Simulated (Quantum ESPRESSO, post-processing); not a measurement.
# 1T-PbI2, 1 layer: a series in biaxial strain, part 9 of 9

What law, if any, do the results for 1T-PbI2, 1 layer follow against biaxial strain?

Quantum ESPRESSO 7.5; plane-wave DFT, PBE, GBRV ultrasoft pseudopotentials.

So far. Step 15 (Relaxing the ions, 4 %): The relaxation lowers the energy by 10 meV an atom.

## 16. SCF with pw.x, 4 %

The input, m8.scf.in:

```
&control
  prefix = 'm8.scf'
  outdir = './out'
  pseudo_dir = './pseudo'
  calculation = 'scf'
  tprnfor = .true.
/
&system
  ibrav = 0
  nat = 3
  ntyp = 2
  ecutwfc = 40
  ecutrho = 200
  occupations = 'smearing'
  smearing = 'fd'
  degauss = 0.002
  nbnd = 18
/
&electrons
  conv_thr = 1e-09
  mixing_beta = 0.4
  electron_maxstep = 120
  mixing_mode = 'plain'
/
ATOMIC_SPECIES
  I   126.9045  i_pbe_v1.uspp.F.UPF
  Pb  207.2000  pb_pbe_v1.uspp.F.UPF
CELL_PARAMETERS angstrom
  4.85206877376000 0.00000000000000 0.00000000000000
  -2.42603438688000 4.20201481960000 0.00000000000000
  0.00000000000000 0.00000000000000 16.78885438200000
ATOMIC_POSITIONS crystal
  I   0.666666666700 0.333333333300 0.395431432300
  Pb  0.000000000000 0.000000000000 0.500000000000
  I   0.333333333300 0.666666666700 0.604568567700
K_POINTS automatic
  6 6 1 0 0 0
```

Run with:

```
$ OMP_NUM_THREADS=1 mpirun -n 4 pw.x -nk 2 -in m8.scf.in > m8.scf.out
```

Log:

```text
[banner, memory and clock lines left out]
Program PWSCF v.7.5 starts
[...]
Message from routine setup:
[...]
number of electrons       =        28.00
     number of Kohn-Sham states=           18
     kinetic-energy cutoff     =      40.0000  Ry
     charge density cutoff     =     200.0000  Ry
[...]
number of k points=     7  Fermi-Dirac smearing, width (Ry)=  0.0020
[...]
Dense  grid:   110513 G-vectors     FFT dimensions: (  45,  45, 144)
[...]
negative rho (up, down):  1.697E-02 0.000E+00
     Starting wfcs are   17 randomized atomic wfcs +    1 random wfcs
[...]
negative rho (up, down):  1.646E-02 0.000E+00
[...]
estimated scf accuracy    <       0.07651938 Ry
[...]
negative rho (up, down):  1.648E-02 0.000E+00
[...]
estimated scf accuracy    <       0.00839028 Ry
[...]
negative rho (up, down):  1.639E-02 0.000E+00
[...]
estimated scf accuracy    <       0.00150997 Ry
[...]
negative rho (up, down):  1.635E-02 0.000E+00
[...]
estimated scf accuracy    <       0.00022416 Ry
[...]
negative rho (up, down):  1.635E-02 0.000E+00
[...]
estimated scf accuracy    <       0.00000416 Ry
[...]
negative rho (up, down):  1.637E-02 0.000E+00
[...]
estimated scf accuracy    <       0.00000177 Ry
[...]
negative rho (up, down):  1.644E-02 0.000E+00
[...]
estimated scf accuracy    <       0.00000138 Ry
[...]
negative rho (up, down):  1.646E-02 0.000E+00
[...]
estimated scf accuracy    <       0.00000003 Ry
[...]
negative rho (up, down):  1.646E-02 0.000E+00
[...]
estimated scf accuracy    <       0.00000002 Ry
[...]
negative rho (up, down):  1.645E-02 0.000E+00
[...]
estimated scf accuracy    <          6.3E-09 Ry
[...]
negative rho (up, down):  1.645E-02 0.000E+00
[...]
estimated scf accuracy    <          1.0E-09 Ry
[...]
negative rho (up, down):  1.645E-02 0.000E+00
[...]
the Fermi energy is    -1.4392 ev
!    total energy              =    -295.60479706 Ry
     estimated scf accuracy    <          1.0E-10 Ry
     smearing contrib. (-TS)   =      -0.00000000 Ry
     internal energy E=F+TS    =    -295.60479706 Ry
[...]
one-electron contribution =    -425.34161675 Ry
     hartree contribution      =     220.32084877 Ry
     xc contribution           =    -160.08374832 Ry
     ewald contribution        =      69.49971924 Ry
     convergence has been achieved in  12 iterations
     negative rho (up, down):  1.645E-02 0.000E+00
[...]
Total force =     0.000068     Total SCF correction =     0.000009
[...]
```

It took 16 s on 4 MPI ranks of Arm Neoverse V1, shared host; peak memory 0.61 GiB; 62 s of CPU time.

Read from the output:

| Item | Value |
| --- | --- |
| free energy | -4021.9082 eV |
| Fermi energy | -1.439 eV |
| valence top, on the run's zero | -2.866 eV |
| conduction bottom, on the run's zero | -0.5275 eV |
| gap by band count | 2.338 eV |

## 17. SCF with pw.x, 4 %

Level of this step: plane-wave DFT, PBE, PseudoDojo fully relativistic norm-conserving pseudopotentials (Quantum ESPRESSO 7.5).

m8.soc.in, as its differences from the input of step 16:

```diff
@@ -1,3 +1,3 @@
 &control
-  prefix = 'm8.scf'
+  prefix = 'm8.soc'
   outdir = './out'
@@ -11,4 +11,4 @@
   ntyp = 2
-  ecutwfc = 40
-  ecutrho = 200
+  ecutwfc = 62
+  ecutrho = 248
   occupations = 'smearing'
@@ -16,6 +16,8 @@
   degauss = 0.002
-  nbnd = 18
+  noncolin = .true.
+  lspinorb = .true.
+  nbnd = 34
 /
 &electrons
-  conv_thr = 1e-09
+  conv_thr = 1e-07
   mixing_beta = 0.4
@@ -25,4 +27,4 @@
 ATOMIC_SPECIES
-  I   126.9045  i_pbe_v1.uspp.F.UPF
-  Pb  207.2000  pb_pbe_v1.uspp.F.UPF
+  I   126.9045  I.dojo-fr-pbe-0.4-standard.upf
+  Pb  207.2000  Pb.dojo-fr-pbe-0.4-standard.upf
 CELL_PARAMETERS angstrom
```

Run with:

```
$ OMP_NUM_THREADS=1 mpirun -n 4 pw.x -nk 2 -in m8.soc.in > m8.soc.out
```

Log:

```text
[banner, memory and clock lines left out]
Program PWSCF v.7.5 starts
[...]
Message from routine setup:
[...]
number of electrons       =        28.00
     number of Kohn-Sham states=           34
     kinetic-energy cutoff     =      62.0000  Ry
     charge density cutoff     =     248.0000  Ry
[...]
number of k points=     7  Fermi-Dirac smearing, width (Ry)=  0.0020
[...]
Dense  grid:   152031 G-vectors     FFT dimensions: (  45,  45, 160)
[...]
negative rho (up, down):  4.871E-06 0.000E+00
     Starting wfcs are   34 randomized atomic wfcs
[...]
negative rho (up, down):  1.013E-06 0.000E+00
[...]
estimated scf accuracy    <       0.06500763 Ry
[...]
negative rho (up, down):  4.595E-07 0.000E+00
[...]
estimated scf accuracy    <       0.00767697 Ry
[...]
negative rho (up, down):  6.196E-08 0.000E+00
[...]
estimated scf accuracy    <       0.00129289 Ry
[...]
estimated scf accuracy    <       0.00018938 Ry
[...]
estimated scf accuracy    <       0.00001024 Ry
[...]
estimated scf accuracy    <       0.00000110 Ry
[...]
estimated scf accuracy    <       0.00000035 Ry
[...]
the Fermi energy is    -1.9866 ev
!    total energy              =    -192.39018167 Ry
     estimated scf accuracy    <       0.00000004 Ry
     smearing contrib. (-TS)   =      -0.00000000 Ry
     internal energy E=F+TS    =    -192.39018167 Ry
[...]
one-electron contribution =    -425.51694046 Ry
     hartree contribution      =     219.19912002 Ry
     xc contribution           =     -55.57208048 Ry
     ewald contribution        =      69.49971924 Ry
     convergence has been achieved in   8 iterations
[...]
Total force =     0.002013     Total SCF correction =     0.000388
[...]
```

Wall time 47 s (4 MPI ranks); peak memory 0.99 GiB.

This step gave:

* free energy: -2617.6018 eV
* Fermi energy: -1.987 eV
* valence top, on the run's zero: -2.709 eV
* conduction bottom, on the run's zero: -1.063 eV
* gap by band count: 1.646 eV

## 18. The series side by side

The series in one table, energies over the lowest:

```csv
biaxial strain,energy (eV),gap along the path (eV),upper vacuum level over the valence top of the mesh (eV),lower vacuum level over that top (eV),gap with spin-orbit coupling (eV)
-4 %,0.0378,2.675,-,6.288,1.86
-3 %,0.0212,2.629,-,6.34,1.832
-2 %,0.0095,2.589,-,6.392,1.806
-1 %,0.0025,2.553,-,6.443,1.783
0 %,0.0000,2.52,-,6.49,1.762
1 %,0.0018,2.488,-,6.526,1.743
2 %,0.0075,2.456,-,6.558,1.723
3 %,0.0171,2.395,6.561,6.561,1.695
4 %,0.0303,2.338,6.566,6.566,1.647
```

## 19. By hand

A parabola through the energies within ±2 % has E = 21.18 eV × ε² -0.048 eV × ε; for the curvature, over A = 18.850 Å² this is 21.18 × 1/18.850 × 16.02 = 18 N/m.

## 20. What came out

| Property | Result |
| --- | --- |
| C11 + C12 | 18 N/m |
| gap along the path, at -4 % and at 4 % | 2.68, 2.34 eV |
| lower vacuum level over that top, at -4 % and at 4 % | 6.29, 6.57 eV |
| gap with spin-orbit coupling, at -4 % and at 4 % | 1.86, 1.65 eV |

What this shows: The series holds 9 members; C11 + C12: 18 N/m (PBE, GBRV ultrasoft). The energy is lowest near zero strain. From -4 % to 4 % the gap along the path falls from 2.68 to 2.34 eV. From -4 % to 4 % the lower vacuum level over that top rises from 6.29 to 6.57 eV. From -4 % to 4 % the gap with spin-orbit coupling falls from 1.86 to 1.65 eV. Semilocal gaps are too small; the 1×1 cell can't ripple over many cells under compression as a free sheet would.

[Logs are printed without paths, hosts, clocks, repeated set-up lines and the standing remarks that a program may print on its own settings, such as how far it seeks lower states.]

[Hosts, paths, dates, database ids (printed as entryN), source tags and the programs' standing remarks are cut or masked in the printed files.]

[Maps of the electrostatic potential energy from the unnamed code leave out the sawtooth potential of an applied field or a dipole correction, so their vacuum need not be flat; planar profiles and work functions include it.]
